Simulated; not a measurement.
**F on Ag(111): change of the work function**

How does F on the hcp site change the work function of Ag(111) as the layer fills?

Calculated with an electronic-structure code; plane-wave DFT, PBE, built-in PAW, in the first sound run; inputs show where later runs differ.

Report form: the programs' logs are mostly left out.

## 1. Starting point

The cell holds 4 atoms: 4 Ag. Cell: a = 2.892 Å, b = 2.892 Å, c = 25.084 Å, α = 90.0°, β = 90.0°, γ = 60.0°. Vacuum lies along c.

## 2. The clean slab

The bare slab comes first, as the zero from which every change is counted. The two lowest layers are held at bulk places and the upper ones relax. The dipole correction removes the false field that a one-sided slab makes across the periodic vacuum, so each face gets a flat vacuum level of its own.

File input.yaml:

```yaml
crystal:
  lattice:
    - [2.8920667351, 0.0, 0.0]
    - [1.4460333675, 2.504603262, 0.0]
    - [0.0, 0.0, 25.084087803]
  atoms:
    - { symbol: Ag, position: [0.0, 0.0, 0.3587931947] }
    - { symbol: Ag, position: [0.3333333333, 0.3333333333, 0.4529310649] }
    - { symbol: Ag, position: [0.6666666667, 0.6666666667, 0.5470689351] }
    - { symbol: Ag, position: [0.0, 0.0, 0.6412068053] }
kpoints:
  mp_grid: { grid: [12, 12, 1] }
hamiltonian:
  xc: pbe
scf:
  occupations: { method: fermi_dirac, width: 0.1 }
  convergence: { dr2_threshold: 1.0e-08 }
efield:
  axis: 3
  dipole_correction: true
  ramp_position: 0.97
  ramp_width: 0.06
relax:
  f_tol: 0.02
  max_steps: 60
  constraints: [{ sites: [0, 1] }]
output:
  write_potential: true
  write_density: true
  volumetric_format: npy
```

Launch:

```
$ dft run input.yaml --threads 8 --pin off --max-ram 12288MiB --backend cpu --events-out ev --progress --plain --runs-dir out
```

Wall time 4.9 s (8 threads of AMD EPYC 7R13 (Zen 3), shared host); peak memory 0.75 GiB.

The steps of the relaxation:

```csv
step,energy less that of the first step (eV),largest force component (eV/Å)
1,0.0000,0.1394
2,-0.0033,0.0588
3,-0.0046,0.0035
```

Forces are held to the 6 operations that the run works with; a distortion that breaks them can't arise in this run.

The atoms that moved most (Å):

```csv
atom,dx,dy,dz,length
Ag4,0.000,0.000,0.077,0.077
Ag3,0.000,0.000,0.027,0.027
```

Final coordinates:

```xyz
4
Lattice="2.8921 0.0000 0.0000 1.4460 2.5046 0.0000 0.0000 0.0000 25.0841" Properties=species:S:1:pos:R:3
Ag    0.0000    0.0000    9.0000
Ag    1.4460    0.8349   11.3614
Ag    2.8921    1.6697   13.7500
Ag    0.0000    0.0000   16.1612
```

This step gave:

| Quantity | Value |
| --- | --- |
| energy at zero smearing | -30361.5275 eV |
| work function, upper face | 4.469 eV |
| dipole along the normal | -8.00e-4 e·Å |

Running mean over 2.361 Å of the planar mean; the ramp of the sawtooth is left out. Electron's electrostatic potential energy less the Fermi level against z:

```csv
z (Å),electron's electrostatic potential energy less the Fermi level (eV)
3.5,4.45
4.0,4.45
4.5,4.45
5.0,4.44
5.5,4.43
6.0,4.38
6.5,4.19
7.0,3.48
7.5,1.20
8.0,-2.25
8.5,-4.95
9.0,-5.85
9.5,-6.00
10.0,-6.03
10.5,-6.04
11.0,-6.05
11.5,-6.03
12.0,-5.92
12.5,-5.85
13.0,-5.89
13.5,-5.99
14.0,-5.97
14.5,-5.78
15.0,-5.68
15.5,-5.78
16.0,-5.86
16.5,-5.38
17.0,-3.28
17.5,0.148
18.0,2.97
18.5,4.08
19.0,4.36
19.5,4.44
20.0,4.46
20.5,4.47
21.0,4.47
21.5,4.47
22.0,4.47
```

The relaxation took 3 steps and lowered the energy by 0.0046 eV; the largest force on the free atoms ends at 0.0035 eV/Å.

The work function of the upper face is 4.47 eV.

## 3. The covered slab, k-mesh 4×4×1, coverage 0.111 ML

System of this step: Ag36F (F/Ag(111)). The cell holds 37 atoms: 36 Ag and 1 F. Cell: a = 8.676 Å, b = 8.676 Å, c = 26.298 Å, α = 90.0°, β = 90.0°, γ = 60.0°. Vacuum lies along c.

The clean slab as it ended is repeated in the plane and the adsorbate is set on one face; the cell's size fixes the coverage, and the k-mesh shrinks with it to keep the sampling density about even. Adsorbate and upper layers relax, since the dipole depends on the height.

File input.yaml:

```yaml
crystal:
  lattice:
    - [8.6762002052, 1.0e-10, 0.0]
    - [4.3381001025, 7.5138097861, 0.0]
    - [0.0, 0.0, 26.2980716495]
  atoms:
    - { symbol: Ag, position: [0.0, 0.0, 0.342230416] }
    - { symbol: Ag, position: [0.1111111111, 0.1111111111, 0.4320226499] }
    - { symbol: Ag, position: [0.2222222222, 0.2222222222, 0.5228536607] }
    - { symbol: Ag, position: [0.0, 0.0, 0.6145409244] }
    - { symbol: Ag, position: [0.0, 0.3333333333, 0.342230416] }
    - { symbol: Ag, position: [0.1111111111, 0.4444444444, 0.4320226499] }
    - { symbol: Ag, position: [0.2222222222, 0.5555555556, 0.5228536607] }
    - { symbol: Ag, position: [0.0, 0.3333333333, 0.6145409244] }
    - { symbol: Ag, position: [0.0, 0.6666666667, 0.342230416] }
    - { symbol: Ag, position: [0.1111111111, 0.7777777778, 0.4320226499] }
    - { symbol: Ag, position: [0.2222222222, 0.8888888889, 0.5228536607] }
    - { symbol: Ag, position: [0.0, 0.6666666667, 0.6145409244] }
    - { symbol: Ag, position: [0.3333333333, 0.0, 0.342230416] }
    - { symbol: Ag, position: [0.4444444444, 0.1111111111, 0.4320226499] }
    - { symbol: Ag, position: [0.5555555556, 0.2222222222, 0.5228536607] }
    - { symbol: Ag, position: [0.3333333333, 0.0, 0.6145409244] }
    - { symbol: Ag, position: [0.3333333333, 0.3333333333, 0.342230416] }
    - { symbol: Ag, position: [0.4444444444, 0.4444444444, 0.4320226499] }
    - { symbol: Ag, position: [0.5555555556, 0.5555555556, 0.5228536607] }
    - { symbol: Ag, position: [0.3333333333, 0.3333333333, 0.6145409244] }
    - { symbol: Ag, position: [0.3333333333, 0.6666666667, 0.342230416] }
    - { symbol: Ag, position: [0.4444444444, 0.7777777778, 0.4320226499] }
    - { symbol: Ag, position: [0.5555555556, 0.8888888889, 0.5228536607] }
    - { symbol: Ag, position: [0.3333333333, 0.6666666667, 0.6145409244] }
    - { symbol: Ag, position: [0.6666666667, 0.0, 0.342230416] }
    - { symbol: Ag, position: [0.7777777778, 0.1111111111, 0.4320226499] }
    - { symbol: Ag, position: [0.8888888889, 0.2222222222, 0.5228536607] }
    - { symbol: Ag, position: [0.6666666667, 0.0, 0.6145409244] }
    - { symbol: Ag, position: [0.6666666667, 0.3333333333, 0.342230416] }
    - { symbol: Ag, position: [0.7777777778, 0.4444444444, 0.4320226499] }
    - { symbol: Ag, position: [0.8888888889, 0.5555555556, 0.5228536607] }
    - { symbol: Ag, position: [0.6666666667, 0.3333333333, 0.6145409244] }
    - { symbol: Ag, position: [0.6666666667, 0.6666666667, 0.342230416] }
    - { symbol: Ag, position: [0.7777777778, 0.7777777778, 0.4320226499] }
    - { symbol: Ag, position: [0.8888888889, 0.8888888889, 0.5228536607] }
    - { symbol: Ag, position: [0.6666666667, 0.6666666667, 0.6145409244] }
    - { symbol: F, position: [0.2222222222, 0.2222222222, 0.657769584] }
kpoints:
  mp_grid: { grid: [4, 4, 1] }
hamiltonian:
  xc: pbe
scf:
  occupations: { method: fermi_dirac, width: 0.1 }
  convergence: { dr2_threshold: 1.0e-08 }
efield:
  axis: 3
  dipole_correction: true
  ramp_position: 0.97
  ramp_width: 0.06
relax:
  f_tol: 0.02
  max_steps: 60
  constraints:
    - { sites: [0, 1, 4, 5, 8, 9, 12, 13, 16, 17, 20, 21, 24, 25, 28, 29, 32, 33] }
output:
  bader: true
  write_potential: true
  write_density: true
  volumetric_format: npy
```

Wall time 3.5 min (8 threads); peak memory 9.5 GiB.

This run has no spin polarisation although its electron count is odd.

Relaxation path:

```csv
step,energy less that of the first step (eV),largest force component (eV/Å)
1,0.0000,4.9118
2,-0.8795,1.7110
3,-1.0883,0.5413
4,-1.1350,0.0988
5,-1.1369,0.0050
```

The run keeps the 6 symmetry operations that it works with, so distortions that break them were not tested.

The atoms that moved most (Å):

```csv
atom,dx,dy,dz,length
F37,0.000,0.000,0.474,0.474
Ag16,0.000,-0.056,0.024,0.061
Ag8,-0.048,0.028,0.024,0.061
Ag20,0.048,0.028,0.024,0.061
Ag3,0.000,0.000,0.031,0.031
Ag4,-0.015,-0.009,-0.023,0.029
Ag12,0.000,0.018,-0.023,0.029
Ag28,0.015,-0.009,-0.023,0.029
```

Final coordinates:

```cif
data_structure
_symmetry_space_group_name_H-M 'P 1'
_symmetry_Int_Tables_number 1
_cell_length_a 8.6762
_cell_length_b 8.6762
_cell_length_c 26.2981
_cell_angle_alpha 90.000
_cell_angle_beta 90.000
_cell_angle_gamma 60.000
_cell_volume 1714.41
loop_
_atom_site_label
_atom_site_type_symbol
_atom_site_fract_x
_atom_site_fract_y
_atom_site_fract_z
_atom_site_occupancy
Ag1 Ag 0.00000 0.00000 0.34223 1
Ag2 Ag 0.11111 0.11111 0.43202 1
Ag3 Ag 0.22222 0.22222 0.52403 1
Ag4 Ag 0.99883 0.99883 0.61366 1
Ag5 Ag 0.00000 0.33333 0.34223 1
Ag6 Ag 0.11111 0.44444 0.43202 1
Ag7 Ag 0.22264 0.55412 0.52321 1
Ag8 Ag 0.99256 0.33706 0.61546 1
Ag9 Ag 0.00000 0.66667 0.34223 1
Ag10 Ag 0.11111 0.77778 0.43202 1
Ag11 Ag 0.22264 0.88990 0.52321 1
Ag12 Ag 0.99883 0.66901 0.61366 1
Ag13 Ag 0.33333 0.00000 0.34223 1
Ag14 Ag 0.44444 0.11111 0.43202 1
Ag15 Ag 0.55412 0.22264 0.52321 1
Ag16 Ag 0.33706 0.99256 0.61546 1
Ag17 Ag 0.33333 0.33333 0.34223 1
Ag18 Ag 0.44444 0.44444 0.43202 1
Ag19 Ag 0.55556 0.55556 0.52221 1
Ag20 Ag 0.33706 0.33706 0.61546 1
Ag21 Ag 0.33333 0.66667 0.34223 1
Ag22 Ag 0.44444 0.77778 0.43202 1
Ag23 Ag 0.55412 0.88990 0.52321 1
Ag24 Ag 0.33377 0.66645 0.61395 1
Ag25 Ag 0.66667 0.00000 0.34223 1
Ag26 Ag 0.77778 0.11111 0.43202 1
Ag27 Ag 0.88990 0.22264 0.52321 1
Ag28 Ag 0.66901 0.99883 0.61366 1
Ag29 Ag 0.66667 0.33333 0.34223 1
Ag30 Ag 0.77778 0.44444 0.43202 1
Ag31 Ag 0.88990 0.55412 0.52321 1
Ag32 Ag 0.66645 0.33377 0.61395 1
Ag33 Ag 0.66667 0.66667 0.34223 1
Ag34 Ag 0.77778 0.77778 0.43202 1
Ag35 Ag 0.88889 0.88889 0.52195 1
Ag36 Ag 0.66645 0.66645 0.61395 1
F37 F 0.22222 0.22222 0.67580 1
```

This step gave:

- energy at zero smearing: -274061.7514 eV
- work function, upper face: 5.088 eV
- work function, lower face: 4.500 eV
- dipole along the normal: -0.2119 e·Å
- step between the vacuum levels: 0.5883 eV

Running mean over 2.361 Å of the planar mean; the ramp of the sawtooth is left out. Electron's electrostatic potential energy less the Fermi level against z:

z (Å), electron's electrostatic potential energy less the Fermi level (eV) and a bar from the least value:
```
        4       4.50 ############################
        5       4.49 ############################
        6       4.43 ############################
        7       3.54 ##########################
        8      -2.20 ##########
        9      -5.80 #
       10      -5.98 
       11      -6.02 
       12      -5.87 
       13      -5.83 #
       14      -5.95 
       15      -5.69 #
       16      -5.82 #
       17      -3.39 #######
       18       3.01 ########################
       19       4.76 #############################
       20       5.08 ##############################
       21       5.09 ##############################
       22       5.09 ##############################
       23       5.09 ##############################
```

The relaxation took 5 steps and lowered the energy by 1.1 eV; the largest force on the free atoms ends at 0.0050 eV/Å.

The covered face has 5.09 eV, +0.62 eV against the clean one; the bare back face has moved by +0.05 eV, a measure of how thin the slab is.

## 4. The covered slab, k-mesh 6×6×1, coverage 0.25 ML

System of this step: Ag16F (F/Ag(111)). The cell holds 17 atoms: 16 Ag and 1 F. Its edges and angles: a = 5.784 Å, b = 5.784 Å, c = 26.298 Å, α = 90.0°, β = 90.0°, γ = 60.0°. Vacuum lies along c.

Another coverage, to see how the dipoles act on each other as their distance changes.

File input.yaml:

```yaml
crystal:
  lattice:
    - [5.7841334702, 1.0e-10, 0.0]
    - [2.892066735, 5.0092065241, 0.0]
    - [0.0, 0.0, 26.2980716495]
  atoms:
    - { symbol: Ag, position: [0.0, 0.0, 0.342230416] }
    - { symbol: Ag, position: [0.1666666667, 0.1666666667, 0.4320226499] }
    - { symbol: Ag, position: [0.3333333333, 0.3333333333, 0.5228536607] }
    - { symbol: Ag, position: [0.0, 0.0, 0.6145409244] }
    - { symbol: Ag, position: [0.0, 0.5, 0.342230416] }
    - { symbol: Ag, position: [0.1666666667, 0.6666666667, 0.4320226499] }
    - { symbol: Ag, position: [0.3333333333, 0.8333333333, 0.5228536607] }
    - { symbol: Ag, position: [0.0, 0.5, 0.6145409244] }
    - { symbol: Ag, position: [0.5, 0.0, 0.342230416] }
    - { symbol: Ag, position: [0.6666666667, 0.1666666667, 0.4320226499] }
    - { symbol: Ag, position: [0.8333333333, 0.3333333333, 0.5228536607] }
    - { symbol: Ag, position: [0.5, 0.0, 0.6145409244] }
    - { symbol: Ag, position: [0.5, 0.5, 0.342230416] }
    - { symbol: Ag, position: [0.6666666667, 0.6666666667, 0.4320226499] }
    - { symbol: Ag, position: [0.8333333333, 0.8333333333, 0.5228536607] }
    - { symbol: Ag, position: [0.5, 0.5, 0.6145409244] }
    - { symbol: F, position: [0.3333333333, 0.3333333333, 0.657769584] }
kpoints:
  mp_grid: { grid: [6, 6, 1] }
hamiltonian:
  xc: pbe
scf:
  occupations: { method: fermi_dirac, width: 0.1 }
  convergence: { dr2_threshold: 1.0e-08 }
efield:
  axis: 3
  dipole_correction: true
  ramp_position: 0.97
  ramp_width: 0.06
relax:
  f_tol: 0.02
  max_steps: 60
  constraints: [{ sites: [0, 1, 4, 5, 8, 9, 12, 13] }]
output:
  bader: true
  dos: { projected: true, e_range: [-8, 4] }
  write_potential: true
  write_density: true
  volumetric_format: npy
  elf: true
```

It took 64 s on 8 threads; peak memory 4.9 GiB.

Relaxation path:

```csv
step,energy less that of the first step (eV),largest force component (eV/Å)
1,0.0000,4.9785
2,-0.8403,1.7775
3,-1.0840,0.5290
4,-1.1273,0.0984
5,-1.1292,0.0109
```

The run keeps the 6 symmetry operations that it works with, so distortions that break them were not tested.

The atoms that moved most (Å):

```csv
atom,dx,dy,dz,length
F17,0.000,0.000,0.466,0.466
Ag4,0.000,0.000,-0.054,0.054
Ag8,-0.027,0.016,0.000,0.032
Ag12,0.000,-0.032,0.000,0.032
Ag16,0.027,0.016,0.000,0.032
Ag11,0.000,0.005,0.014,0.015
Ag7,0.004,-0.003,0.014,0.015
Ag15,-0.004,-0.003,0.014,0.015
```

Final coordinates:

```xyz
17
Lattice="5.7841 0.0000 0.0000 2.8921 5.0092 0.0000 0.0000 0.0000 26.2981" Properties=species:S:1:pos:R:3
Ag    0.0000    0.0000    9.0000
Ag    1.4460    0.8349   11.3614
Ag    2.8921    1.6697   13.7441
Ag    0.0000    0.0000   16.1073
Ag    1.4460    2.5046    9.0000
Ag    2.8921    3.3395   11.3614
Ag    4.3426    4.1717   13.7639
Ag    1.4185    2.5205   16.1612
Ag    2.8921    0.0000    9.0000
Ag    4.3381    0.8349   11.3614
Ag    5.7841    1.6749   13.7639
Ag    2.8921   -0.0317   16.1612
Ag    4.3381    2.5046    9.0000
Ag    5.7841    3.3395   11.3614
Ag    7.2257    4.1717   13.7639
Ag    4.3656    2.5205   16.1612
F     2.8921    1.6697   17.7638
```

This step gave:

| Item | Value |
| --- | --- |
| energy at zero smearing | -122254.0562 eV |
| work function, upper face | 5.883 eV |
| work function, lower face | 4.502 eV |
| dipole along the normal | -0.2212 e·Å |
| step between the vacuum levels | 1.381 eV |

The density of states has structure finer than the step of the table below, so its rows give means over 0.5 eV, whole bins alone (the curve runs from -8 to 1.98 eV). Peaks (eV: height): -4.78: 98.3, -4.57: 78.8, -4.48: 99.3, -3.70: 85.2, -3.61: 73.0, -2.95: 77.4, -2.86: 86.8.

Density of states against energy, zero at the Fermi level; means over each step:

energy (eV), density of states (states/eV a cell) and a bar:
```
     -7.5        0.0 
     -7.0        1.1 #
     -6.5        1.8 #
     -6.0       22.2 ############
     -5.5       43.8 #######################
     -5.0       37.6 ####################
     -4.5       56.3 ##############################
     -4.0       49.4 ##########################
     -3.5       53.4 ############################
     -3.0       52.8 ############################
     -2.5       12.1 ######
     -2.0        6.6 ####
     -1.5        4.3 ##
     -1.0        3.4 ##
     -0.5        5.2 ###
      0.0        4.2 ##
      0.5        5.2 ###
      1.0        5.1 ###
      1.5        4.5 ##
```

Projected DOS per atom over height of the atomic layer and energy from the Fermi level. Layers: Ag4 Ag4 Ag4 Ag4 F from below.

Ten even steps from '_' (0.00 states/eV) to '@' (3.98 states/eV), each cell a mean:
```
__________
__________
__________
__________
__________
__________
__________
__________
________..
______::**
==++****::
@@##**@@::
@@**##%%::
@@**####--
%%@@%%%%++
++++****::
**%%%%++..
::**++..__
__________
__________
__________
__________
```
Columns: height of the atomic layer (Å) from 9 to 17.8 (not evenly spaced); rows upwards: energy from the Fermi level (eV) from -7.96 to 1.95.

Electrostatic potential energy in the ca plane at fractional y = 0.333, with atoms of Ag and F within 0.2 Å of it. With pseudopotentials it is smooth inside the atoms' cores, unlike the true potential.

Ten even steps from '0' (-29 eV) to '9' (9 eV), each cell a mean:
```
77888877888731147887778999999999999999999999
88999988888400015888889999999999999999999999
88999988888400005888889999999999999999999999
88899888888610026888888999999999999999999999
66788866788864468886678999999999999999999999
44688743578888888875457899999999999999999999
44688744578887888875457999999999999999999999
66788866788754468887678989999999999999999999
88899888888510026888888512899999999999999999
88999988888400005888898100599999999999999999
88999988888400016888888300699999999999999999
77888877788731147888788856999999999999999999
55788754678876678876568999999999999999999999
34688743578888888874357899999999999999999999
55788754688876678875467899999999999999999999
```
Columns run along c (16.0 Å, from fractional 0.34 to 0.95 of the cell; values clipped at the 3rd and 97th percentile), rows up along a (5.8 Å). Atoms in or near the plane, at fractional coordinates: Ag at (0.52, 0.33), Ag at (0.52, 0.83), F at (0.68, 0.33).

ELF in the ca plane at fractional y = 0.333, with atoms of Ag and F within 0.2 Å of it. It is the smooth field of the valence electrons, not physical close to the nuclei.

Values, 8 rows by 16 columns, each cell a mean:
```
0.19 0.16 0.18 0.18 0.42 0.46 0.18 0.19 0.12 0.02 0.00 0.00 0.00 0.00 0.00 0.00
0.18 0.16 0.17 0.19 0.51 0.56 0.19 0.18 0.12 0.02 0.00 0.00 0.00 0.00 0.00 0.00
0.25 0.17 0.25 0.19 0.24 0.26 0.18 0.26 0.12 0.02 0.00 0.00 0.00 0.00 0.00 0.00
0.31 0.17 0.30 0.20 0.19 0.19 0.18 0.29 0.16 0.22 0.04 0.00 0.00 0.00 0.00 0.00
0.19 0.16 0.18 0.18 0.42 0.45 0.17 0.14 0.54 0.69 0.17 0.01 0.00 0.00 0.00 0.00
0.18 0.15 0.17 0.18 0.52 0.56 0.17 0.12 0.61 0.73 0.20 0.01 0.00 0.00 0.00 0.00
0.25 0.17 0.25 0.19 0.25 0.26 0.17 0.22 0.28 0.43 0.09 0.00 0.00 0.00 0.00 0.00
0.31 0.17 0.30 0.20 0.18 0.18 0.19 0.31 0.12 0.04 0.01 0.00 0.00 0.00 0.00 0.00
```
Columns run along c (16.0 Å, from fractional 0.34 to 0.95 of the cell), rows up along a (5.8 Å). Atoms in or near the plane, at fractional coordinates: Ag at (0.52, 0.33), Ag at (0.52, 0.83), F at (0.68, 0.33).

Valence density in the ca plane at fractional y = 0.333, with atoms of Ag and F within 0.2 Å of it. It is the smooth field of the valence electrons, not physical close to the nuclei.

Ten steps, logarithmic in the rise over the least value, from '0' (0 e/Å³) to '9' (17 e/Å³), each cell a mean:
```
22111122211256642112221000000000000000000000
11111111111479973111110000000000000000000000
11110111112489974111110000000000000000000000
11111112111368863111111000000000000000000000
33211233211235431122321000000000000000000000
44311244321112211124432100000000000000000000
44321244321112211123432110000000000000000000
33211223211235431112322232100000000000000000
11111111111368863111112566310000000000000000
11110111112489973111113688510000000000000000
11111111112479973111113687410000000000000000
22111122211256642112222344200000000000000000
43211234321123221123332111000000000000000000
44321245421111111124432100000000000000000000
44211234321123221123432000000000000000000000
```
Columns run along c (16.0 Å, from fractional 0.34 to 0.95 of the cell), rows up along a (5.8 Å). Atoms in or near the plane, at fractional coordinates: Ag at (0.52, 0.33), Ag at (0.52, 0.83), F at (0.68, 0.33).

The relaxation took 5 steps and lowered the energy by 1.1 eV; the largest force on the free atoms ends at 0.011 eV/Å.

By hand: a sheet of dipoles makes a step −p/(ε₀A) in the electron's potential. With e/ε₀ = 180.95 V·Å, p = -0.2212 e·Å and A = 28.97 Å², that is −180.95 × (-0.2212) / 28.97 = +1.381 eV, and the two vacuum levels of the run differ by +1.381 eV.

The covered face has 5.88 eV, +1.41 eV against the clean one; the bare back face has moved by +0.05 eV, a measure of how thin the slab is.

[end of part 1 of 2]

[Logs are printed without paths, hosts, clocks, repeated set-up lines and the standing remarks that a program may print on its own settings, such as how far it seeks lower states.]

[Hosts, paths, dates, database ids (printed as entryN), source tags and the programs' standing remarks are cut or masked in the printed files.]

[Maps of the electrostatic potential energy from the program leave out the sawtooth potential of an applied field or a dipole correction, so their vacuum need not be flat; planar profiles and work functions include it.]

[The density of states shown here was stored with 400 of the rows of the run's finer table, so its peaks can read low, often by over a quarter, or be missed, and its means over a window can be off by a tenth or more.]
